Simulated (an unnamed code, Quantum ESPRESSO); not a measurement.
# Band line-up of the CdTe/InSb(110) superlattice, 5 + 5 layers, a = 6.497 Å, part 2 of 7

Aim: valence and conduction offsets of the CdTe/InSb(110) superlattice, 5 + 5 layers, a = 6.497 Å from the line-up of mean potentials.

Quantum ESPRESSO 7.5; plane-wave DFT, LDA, GBRV ultrasoft pseudopotentials; cross-check by the unnamed code with PAW datasets.

So far. Step 3 (Ground state of bulk CdTe): The run needed 8 iterations to bring the estimated error under 1e-07 Ry.

## 4. Bands along a path of bulk CdTe

The density is frozen and the levels are solved along a path.

Contents of a.bands.in:

```
&control
  prefix = 'a.bands'
  outdir = './out'
  pseudo_dir = './pseudo'
  calculation = 'bands'
/
&system
  ibrav = 0
  nat = 4
  ntyp = 2
  ecutwfc = 40
  ecutrho = 200
  occupations = 'smearing'
  smearing = 'fd'
  degauss = 0.002
  nbnd = 26
/
&electrons
  conv_thr = 1e-07
  mixing_beta = 0.5
  electron_maxstep = 120
/
ATOMIC_SPECIES
  Cd  112.4140  cd_lda_v1.uspp.F.UPF
  Te  127.6000  te_lda_v1.uspp.F.UPF
CELL_PARAMETERS angstrom
  6.49700000000000 0.00000000000000 0.00000000000000
  0.00000000000000 4.59407275736900 0.00000000000000
  0.00000000000000 0.00000000000000 4.59407275736900
ATOMIC_POSITIONS crystal
  Cd  0.000000000000 0.000000000000 0.000000000000
  Te  0.250000000000 0.500000000000 0.000000000000
  Cd  0.500000000000 0.500000000000 0.500000000000
  Te  0.750000000000 0.000000000000 0.500000000000
K_POINTS crystal_b
6
  0.0000000000 0.0000000000 0.0000000000 20
  1.0000000000 0.0000000000 0.0000000000 1
  0.0000000000 0.0000000000 0.0000000000 20
  0.5000000000 0.0000000000 0.5000000000 1
  0.0000000000 0.0000000000 0.0000000000 20
  0.0000000000 0.5000000000 0.5000000000 1
```

Command:

```
$ cp -r out/a.save out/a.bands.save
$ cp out/a.xml out/a.bands.xml
$ OMP_NUM_THREADS=1 mpirun -n 4 pw.x -nk 4 -in a.bands.in > a.bands.out
```

Output:

```text
[banner, memory and clock lines left out]
Program PWSCF v.7.5 starts

          URL

     Atomic positions and unit cell read from directory:
     ./out/a.bands.save/

     Found identity + (  0.5000 -0.5000 -0.5000) symmetry
     This is a supercell, fractional translations are disabled
     Message from routine setup:
     using ibrav=0 with symmetry is DISCOURAGED, use correct ibrav instead

     G-vector sticks info

     bravais-lattice index     =            0
     lattice parameter (alat)  =      12.2776  a.u.
     unit-cell volume          =     925.3482 (a.u.)^3
     number of atoms/cell      =            4
     number of atomic types    =            2
     number of electrons       =        36.00
     number of Kohn-Sham states=           26
     kinetic-energy cutoff     =      40.0000  Ry
     charge density cutoff     =     200.0000  Ry
     Exchange-correlation= SLA  PZ   NOGX NOGC
                           (   1   1   0   0   0   0   0)

     celldm(1)=  12.277551  celldm(2)=   0.000000  celldm(3)=   0.000000
     celldm(4)=   0.000000  celldm(5)=   0.000000  celldm(6)=   0.000000

     crystal axes: (cart. coord. in units of alat)
               a(1) = (   1.000000   0.000000   0.000000 )
               a(2) = (   0.000000   0.707107   0.000000 )
               a(3) = (   0.000000   0.000000   0.707107 )

     reciprocal axes: (cart. coord. in units 2 pi/alat)
               b(1) = (  1.000000  0.000000  0.000000 )
               b(2) = (  0.000000  1.414214  0.000000 )
               b(3) = (  0.000000  0.000000  1.414214 )

     PseudoPot. # 1 for Cd read from file:
     ./pseudo/cd_lda_v1.uspp.F.UPF
     Pseudo is Ultrasoft + core correction, Zval = 12.0
     Generated by new atomic code, or converted to UPF format
     Using radial grid of  889 points,  6 beta functions with:
                l(1) =   0
                l(2) =   0
                l(3) =   1
                l(4) =   1
                l(5) =   2
                l(6) =   2
     Q(r) pseudized with  6 coefficients,  rinner =    1.000   1.000   1.000
                                                       1.000   1.000

     PseudoPot. # 2 for Te read from file:
     ./pseudo/te_lda_v1.uspp.F.UPF
     Pseudo is Ultrasoft + core correction, Zval =  6.0
     Generated by new atomic code, or converted to UPF format
     Using radial grid of  891 points,  5 beta functions with:
                l(1) =   0
                l(2) =   0
                l(3) =   1
                l(4) =   1
                l(5) =   2
     Q(r) pseudized with  6 coefficients,  rinner =    1.800   1.800   1.800
                                                       1.800   1.800

     atomic species   valence    mass     pseudopotential
     Cd               12.00   112.41400     Cd( 1.00)
     Te                6.00   127.60000     Te( 1.00)

      8 Sym. Ops. (no inversion) found

   Cartesian axes

     site n.     atom                  positions (alat units)
         1        Cd     tau(   1) = (   0.0000000   0.0000000   0.0000000  )
         2        Te     tau(   2) = (   0.2500000   0.3535534   0.0000000  )
         3        Cd     tau(   3) = (   0.5000000   0.3535534   0.3535534  )
         4        Te     tau(   4) = (   0.7500000   0.0000000   0.3535534  )

     number of k points=    63  Fermi-Dirac smearing, width (Ry)=  0.0020
                       cart. coord. in units 2pi/alat
        k(    1) = (   0.0000000   0.0000000   0.0000000), wk =   0.0317460
        k(    2) = (   0.0500000   0.0000000   0.0000000), wk =   0.0317460
        k(    3) = (   0.1000000   0.0000000   0.0000000), wk =   0.0317460
        k(    4) = (   0.1500000   0.0000000   0.0000000), wk =   0.0317460
        k(    5) = (   0.2000000   0.0000000   0.0000000), wk =   0.0317460
        k(    6) = (   0.2500000   0.0000000   0.0000000), wk =   0.0317460
        k(    7) = (   0.3000000   0.0000000   0.0000000), wk =   0.0317460
        k(    8) = (   0.3500000   0.0000000   0.0000000), wk =   0.0317460
        k(    9) = (   0.4000000   0.0000000   0.0000000), wk =   0.0317460
        k(   10) = (   0.4500000   0.0000000   0.0000000), wk =   0.0317460
        k(   11) = (   0.5000000   0.0000000   0.0000000), wk =   0.0317460
        k(   12) = (   0.5500000   0.0000000   0.0000000), wk =   0.0317460
        k(   13) = (   0.6000000   0.0000000   0.0000000), wk =   0.0317460
        k(   14) = (   0.6500000   0.0000000   0.0000000), wk =   0.0317460
        k(   15) = (   0.7000000   0.0000000   0.0000000), wk =   0.0317460
        k(   16) = (   0.7500000   0.0000000   0.0000000), wk =   0.0317460
        k(   17) = (   0.8000000   0.0000000   0.0000000), wk =   0.0317460
        k(   18) = (   0.8500000   0.0000000   0.0000000), wk =   0.0317460
        k(   19) = (   0.9000000   0.0000000   0.0000000), wk =   0.0317460
        k(   20) = (   0.9500000   0.0000000   0.0000000), wk =   0.0317460
        k(   21) = (   1.0000000   0.0000000   0.0000000), wk =   0.0317460
        k(   22) = (   0.0000000   0.0000000   0.0000000), wk =   0.0317460
        k(   23) = (   0.0250000   0.0000000   0.0353553), wk =   0.0317460
        k(   24) = (   0.0500000   0.0000000   0.0707107), wk =   0.0317460
        k(   25) = (   0.0750000   0.0000000   0.1060660), wk =   0.0317460
        k(   26) = (   0.1000000   0.0000000   0.1414214), wk =   0.0317460
        k(   27) = (   0.1250000   0.0000000   0.1767767), wk =   0.0317460
        k(   28) = (   0.1500000   0.0000000   0.2121320), wk =   0.0317460
        k(   29) = (   0.1750000   0.0000000   0.2474874), wk =   0.0317460
        k(   30) = (   0.2000000   0.0000000   0.2828427), wk =   0.0317460
        k(   31) = (   0.2250000   0.0000000   0.3181981), wk =   0.0317460
        k(   32) = (   0.2500000   0.0000000   0.3535534), wk =   0.0317460
        k(   33) = (   0.2750000   0.0000000   0.3889087), wk =   0.0317460
        k(   34) = (   0.3000000   0.0000000   0.4242641), wk =   0.0317460
        k(   35) = (   0.3250000   0.0000000   0.4596194), wk =   0.0317460
        k(   36) = (   0.3500000   0.0000000   0.4949747), wk =   0.0317460
        k(   37) = (   0.3750000   0.0000000   0.5303301), wk =   0.0317460
        k(   38) = (   0.4000000   0.0000000   0.5656854), wk =   0.0317460
        k(   39) = (   0.4250000   0.0000000   0.6010408), wk =   0.0317460
        k(   40) = (   0.4500000   0.0000000   0.6363961), wk =   0.0317460
        k(   41) = (   0.4750000   0.0000000   0.6717514), wk =   0.0317460
        k(   42) = (   0.5000000   0.0000000   0.7071068), wk =   0.0317460
        k(   43) = (   0.0000000   0.0000000   0.0000000), wk =   0.0317460
[...]
11.2026  11.5382

          k = 0.4000 0.0000 0.5657 (  3945 PWs)   bands (ev):

    -6.1351  -6.0848  -3.3941  -3.3941  -3.3848  -3.3794  -3.1910  -3.1838
    -3.1837  -3.1793  -2.9681  -2.8528   0.3563   0.5978   3.5347   3.8383
     4.0294   4.0295   6.3981   6.8563   9.5316   9.8594   9.8594  10.1217
    11.3908  11.6735

          k = 0.4250 0.0000 0.6010 (  3953 PWs)   bands (ev):

    -6.1185  -6.0898  -3.3922  -3.3922  -3.3870  -3.3839  -3.1866  -3.1825
    -3.1825  -3.1799  -2.9248  -2.8565   0.3208   0.4596   3.6996   3.8928
     4.0026   4.0027   6.3791   6.6648   9.6390   9.8507   9.8507   9.9988
    11.5241  11.7248

          k = 0.4500 0.0000 0.6364 (  3950 PWs)   bands (ev):

    -6.1063  -6.0934  -3.3908  -3.3908  -3.3886  -3.3871  -3.1833  -3.1815
    -3.1815  -3.1803  -2.8907  -2.8591   0.2943   0.3570   3.8385   3.9336
     3.9831   3.9832   6.3650   6.5029   9.7381   9.8430   9.8430   9.9090
    11.6057  11.7114

          k = 0.4750 0.0000 0.6718 (  3952 PWs)   bands (ev):

    -6.0989  -6.0956  -3.3900  -3.3900  -3.3894  -3.3890  -3.1813  -3.1809
    -3.1808  -3.1804  -2.8687  -2.8606   0.2779   0.2938   3.9334   3.9589
     3.9713   3.9714   6.3563   6.3928   9.8096   9.8378   9.8378   9.8543
    11.6475  11.6768

          k = 0.5000 0.0000 0.7071 (  3892 PWs)   bands (ev):

    -6.0964  -6.0964  -3.3897  -3.3897  -3.3895  -3.3895  -3.1807  -3.1807
    -3.1803  -3.1803  -2.8611  -2.8610   0.2724   0.2724   3.9674   3.9674
     3.9675   3.9675   6.3534   6.3534   9.8359   9.8359   9.8360   9.8360
    11.6602  11.6602

          k = 0.0000 0.0000 0.0000 (  3953 PWs)   bands (ev):

    -6.5042  -5.9705  -3.4530  -3.4530  -3.4530  -3.2988  -3.2870  -3.2870
    -3.1930  -3.1930  -3.1554  -2.7354   0.3846   2.8746   2.8746   4.7503
     4.7505   4.7505   5.2321   7.1895   7.2649   9.2255   9.2255   9.2256
    12.1370  13.3257

          k = 0.0000 0.0354 0.0354 (  3959 PWs)   bands (ev):

    -6.5009  -5.9705  -3.4520  -3.4520  -3.4513  -3.3011  -3.2883  -3.2841
    -3.1933  -3.1928  -3.1559  -2.7332   0.3870   2.8624   2.8648   4.5899
     4.7327   4.7329   5.3951   7.2206   7.2939   9.1904   9.2509   9.2509
    12.1901  13.2372

          k = 0.0000 0.0707 0.0707 (  3951 PWs)   bands (ev):

    -6.4910  -5.9706  -3.4493  -3.4492  -3.4461  -3.3052  -3.2918  -3.2780
    -3.1942  -3.1921  -3.1573  -2.7268   0.3942   2.8274   2.8369   4.3084
     4.6813   4.6815   5.6829   7.3124   7.3791   9.0926   9.3255   9.3256
    12.3404  13.0306

          k = 0.0000 0.1061 0.1061 (  3963 PWs)   bands (ev):

    -6.4749  -5.9708  -3.4449  -3.4448  -3.4376  -3.3092  -3.2969  -3.2707
    -3.1958  -3.1910  -3.1595  -2.7170   0.4055   2.7739   2.7946   4.0088
     4.5999   4.6001   5.9912   7.4610   7.5156   8.9497   9.4457   9.4458
    12.5606  12.7624

          k = 0.0000 0.1414 0.1414 (  3953 PWs)   bands (ev):

    -6.4529  -5.9710  -3.4387  -3.4387  -3.4255  -3.3126  -3.3032  -3.2626
    -3.1976  -3.1893  -3.1627  -2.7048   0.4203   2.7081   2.7430   3.7077
     4.4941   4.4943   6.3003   7.6609   7.6956   8.7804   9.6060   9.6061
    12.4567  12.5601

          k = 0.0000 0.1768 0.1768 (  3973 PWs)   bands (ev):

    -6.4255  -5.9712  -3.4310  -3.4310  -3.4097  -3.3156  -3.3099  -3.2543
    -3.1996  -3.1875  -3.1667  -2.6915   0.4373   2.6369   2.6880   3.4093
     4.3699   4.3701   6.6010   7.9056   7.9096   8.5998   9.8005   9.8006
    12.0955  12.1295

          k = 0.0000 0.2121 0.2121 (  3957 PWs)   bands (ev):

    -6.3933  -5.9714  -3.4218  -3.4218  -3.3901  -3.3179  -3.3163  -3.2458
    -3.2013  -3.1853  -3.1713  -2.6784   0.4551   2.5674   2.6350   3.1154
     4.2330   4.2332   6.8844   8.1457   8.1879   8.4190  10.0236  10.0237
    11.6276  11.7968

          k = 0.0000 0.2475 0.2475 (  3953 PWs)   bands (ev):

    -6.3571  -5.9716  -3.4114  -3.4114  -3.3672  -3.3219  -3.3197  -3.2375
    -3.2019  -3.1828  -3.1764  -2.6667   0.4718   2.5058   2.5887   2.8273
     4.0888   4.0889   7.1390   8.2465   8.3878   8.4996  10.2702  10.2703
    11.1696  11.4771

          k = 0.0000 0.2828 0.2828 (  3942 PWs)   bands (ev):

    -6.3180  -5.9718  -3.3999  -3.3999  -3.3422  -3.3262  -3.3210  -3.2300
    -3.1996  -3.1815  -3.1800  -2.6575   0.4855   2.4575   2.5457   2.5529
     3.9417   3.9419   7.3493   8.0908   8.6118   8.8271  10.5361  10.5362
    10.7369  11.1964

          k = 0.0000 0.3182 0.3182 (  3958 PWs)   bands (ev):

    -6.2767  -5.9719  -3.3876  -3.3876  -3.3290  -3.3217  -3.3179  -3.2243
    -3.1914  -3.1858  -3.1772  -2.6517   0.4945   2.2716   2.4267   2.5304
     3.7956   3.7958   7.4929   7.9647   8.7801   9.1356  10.3652  10.8178
    10.8178  10.9937

          k = 0.0000 0.3536 0.3536 (  3960 PWs)   bands (ev):

    -6.2345  -5.9719  -3.3748  -3.3748  -3.3299  -3.3220  -3.2989  -3.2220
    -3.1876  -3.1743  -3.1723  -2.6497   0.4977   2.0062   2.4161   2.5227
     3.6536   3.6538   7.5417   7.8888   8.8447   9.2947  10.1850  10.9175
    11.1123  11.1124

          k = 0.0000 0.3889 0.3889 (  3950 PWs)   bands (ev):

    -6.1925  -5.9719  -3.3617  -3.3617  -3.3290  -3.3217  -3.2882  -3.2242
    -3.1858  -3.1713  -3.1392  -2.6517   0.4946   1.7509   2.4266   2.5304
     3.5184   3.5186   7.5009   7.8566   8.7801   9.1356  10.3652  10.9937
    11.4174  11.4174

          k = 0.0000 0.4243 0.4243 (  3954 PWs)   bands (ev):

    -6.1516  -5.9718  -3.3488  -3.3488  -3.3262  -3.3210  -3.2844  -3.2299
    -3.1815  -3.1685  -3.0939  -2.6575   0.4855   1.5076   2.4574   2.5529
     3.3922   3.3924   7.4245   7.8216   8.6118   8.8271  10.7369  11.1965
    11.6426  11.7306

          k = 0.0000 0.4596 0.4596 (  3948 PWs)   bands (ev):

    -6.1130  -5.9716  -3.3362  -3.3362  -3.3219  -3.3197  -3.2846  -3.2374
    -3.1764  -3.1657  -3.0403  -2.6667   0.4718   1.2785   2.5057   2.5887
     3.2769   3.2770   7.3468   7.7633   8.3877   8.4996  11.1696  11.4772
    11.8448  12.0494

          k = 0.0000 0.4950 0.4950 (  3956 PWs)   bands (ev):

    -6.0776  -5.9714  -3.3245  -3.3245  -3.3179  -3.3163  -3.2867  -3.2457
    -3.1713  -3.1632  -2.9818  -2.6784   0.4551   1.0665   2.5673   2.6350
     3.1739   3.1741   7.2796   7.6855   8.1457   8.1880  11.6276  11.7968
    12.0920  12.3710

          k = 0.0000 0.5303 0.5303 (  3972 PWs)   bands (ev):

    -6.0462  -5.9712  -3.3156  -3.3139  -3.3139  -3.3098  -3.2896  -3.2543
    -3.1667  -3.1610  -2.9218  -2.6915   0.4374   0.8753   2.6368   2.6880
     3.0846   3.0848   7.2272   7.5973   7.9056   7.9096  12.0955  12.1296
    12.3643  12.6909

          k = 0.0000 0.5657 0.5657 (  3976 PWs)   bands (ev):

    -6.0197  -5.9710  -3.3126  -3.3047  -3.3047  -3.3031  -3.2926  -3.2626
    -3.1627  -3.1591  -2.8640  -2.7048   0.4204   0.7089   2.7079   2.7430
     3.0101   3.0103   7.1910   7.5076   7.6609   7.6956  12.4568  12.5601
    12.6417  13.0020

          k = 0.0000 0.6010 0.6010 (  3978 PWs)   bands (ev):

    -5.9985  -5.9708  -3.3092  -3.2973  -3.2972  -3.2968  -3.2952  -3.2706
    -3.1596  -3.1575  -2.8124  -2.7170   0.4056   0.5722   2.7737   2.7946
     2.9513   2.9514   7.1717   7.4231   7.4610   7.5156  12.7625  12.9027
    13.0028  13.2927

          k = 0.0000 0.6364 0.6364 (  3994 PWs)   bands (ev):

    -5.9830  -5.9706  -3.3052  -3.2972  -3.2920  -3.2917  -3.2916  -3.2780
    -3.1573  -3.1564  -2.7713  -2.7268   0.3943   0.4698   2.8272   2.8369
     2.9087   2.9089   7.1686   7.3124   7.3491   7.3791  13.0307  13.1224
    13.3928  13.5426

          k = 0.0000 0.6718 0.6718 (  3970 PWs)   bands (ev):

    -5.9736  -5.9705  -3.3011  -3.2984  -3.2885  -3.2883  -3.2881  -3.2841
    -3.1559  -3.1557  -2.7447  -2.7332   0.3871   0.4062   2.8622   2.8649
     2.8830   2.8832   7.1791   7.2206   7.2913   7.2939  13.2373  13.2722
    13.6771  13.7194

          k = 0.0000 0.7071 0.7071 (  3928 PWs)   bands (ev):

    -5.9705  -5.9705  -3.2989  -3.2987  -3.2872  -3.2870  -3.2870  -3.2868
    -3.1555  -3.1553  -2.7354  -2.7354   0.3846   0.3847   2.8744   2.8744
     2.8746   2.8746   7.1896   7.1896   7.2649   7.2649  13.3258  13.3259
    13.7848  13.7849

     XML data file, pseudopotentials, collected wavefunctions

```

This step gave:

| Property | Result |
| --- | --- |
| valence top, on the run's zero | 4.750 eV |
| conduction bottom, on the run's zero | 5.232 eV |
| gap by band count | 0.4817 eV |

Band numbers count within the set of bands kept for display; the cell holds two formula units, so the X point along 001 folds onto the zone centre. Electronic bands along the path, in eV, zero at the Fermi level, which the smearing puts inside the gap; v1 is the highest filled band, c1 the lowest empty one:

```tsv
point	v4	v3	v2	v1	c1	c2	c3	c4
L	-1.04	-1.04	-1.04	-1.04	1.34	1.34	4.83	4.83
halfway	-2.36	-1.65	-0.69	-0.69	1.52	2.54	4.09	4.78
Γ	-2.13	-0.26	-0.26	-0.26	0.22	2.18	2.26	4.22
halfway	-2.59	-2.49	-1.36	-1.36	2.53	2.88	3.84	4.29
X	-2.14	-2.14	-2.13	-2.13	2.18	2.18	2.26	2.26
```

## 5. Electrostatic potential of bulk CdTe

plot_num = 11 writes the bare and Hartree potential, whose mean serves as the common reference.

Contents of a.pot.in:

```
&inputpp
  prefix = 'a'
  outdir = './out'
  filplot = 'a.pot.dat'
  plot_num = 11
/
```

Command:

```
$ OMP_NUM_THREADS=1 mpirun -n 4 pp.x -in a.pot.in > a.pot.out
```

Output:

```text
[banner, memory and clock lines left out]
Program POST-PROC v.7.5 starts

          URL

     ./out/a.save/

     IMPORTANT: XC functional enforced from input :
     Exchange-correlation= PZ
                           (   1   1   0   0   0   0   0)
     Any further DFT definition will be discarded
     Please, verify this is what you really want

     negative rho (up, down):  3.814E-02 0.000E+00

     Calling punch_plot, plot_num =  11
     Writing data to file  a.pot.dat
     Message from routine chdens:
     namelist plot not found or invalid, exiting
```

Electrostatic potential energy of an electron; zero at the Fermi level, which the smearing puts inside the gap. Potential energy, planar mean against z:

```tsv
z (Å)	potential energy, planar mean (eV)
0.00	6.34
0.11	6.16
0.34	4.79
0.46	3.77
0.57	2.74
0.80	1.44
0.92	1.39
1.03	1.62
1.26	1.62
1.38	1.39
1.49	1.44
1.72	2.74
1.84	3.77
1.95	4.79
2.18	6.16
2.30	6.34
2.53	5.63
2.64	4.79
2.76	3.77
2.99	1.91
3.10	1.44
3.22	1.39
3.45	1.78
3.56	1.62
3.68	1.39
3.90	1.91
4.02	2.74
4.13	3.77
4.36	5.63
4.48	6.16
```

## 6. Macroscopic average of bulk CdTe

A running mean over one period damps the atomic wiggles and leaves the mean of this pseudopotential's potential.

Contents of a.avg.in:

```
1
a.pot.dat
1.0
40
3
8.6815393080
```

Command:

```
$ OMP_NUM_THREADS=1 average.x < a.avg.in > a.avg.out
```

Output:

```text
[banner, memory and clock lines left out]
Program AVERAGE v.7.5 starts

          URL

     Reading header from file  a.pot.dat
     Reading data from file  a.pot.dat
     Output written to file avg.dat

[...]
```

This step gave:

| Property | Result |
| --- | --- |
| average.x's running mean over the crystal, on the run's own zero | 8.360 eV |
| mean potential by an exact Fourier window over the crystal, on the run's own zero | 8.360 eV |

Electrostatic potential energy of an electron; zero at the Fermi level, which the smearing puts inside the gap; window 4.5941 Å. The potential energy, running mean stays at 3.35 eV for z from 0 to 4.48 Å.

[end of part 2 of 7]

[Logs are printed without paths, hosts, clocks, repeated set-up lines and the standing remarks that a program may print on its own settings, such as how far it seeks lower states.]

[Hosts, paths, dates, database ids (printed as entryN), source tags and the programs' standing remarks are cut or masked in the printed files.]

[Maps of the electrostatic potential energy from the unnamed code leave out the sawtooth potential of an applied field or a dipole correction, so their vacuum need not be flat; planar profiles and work functions include it.]
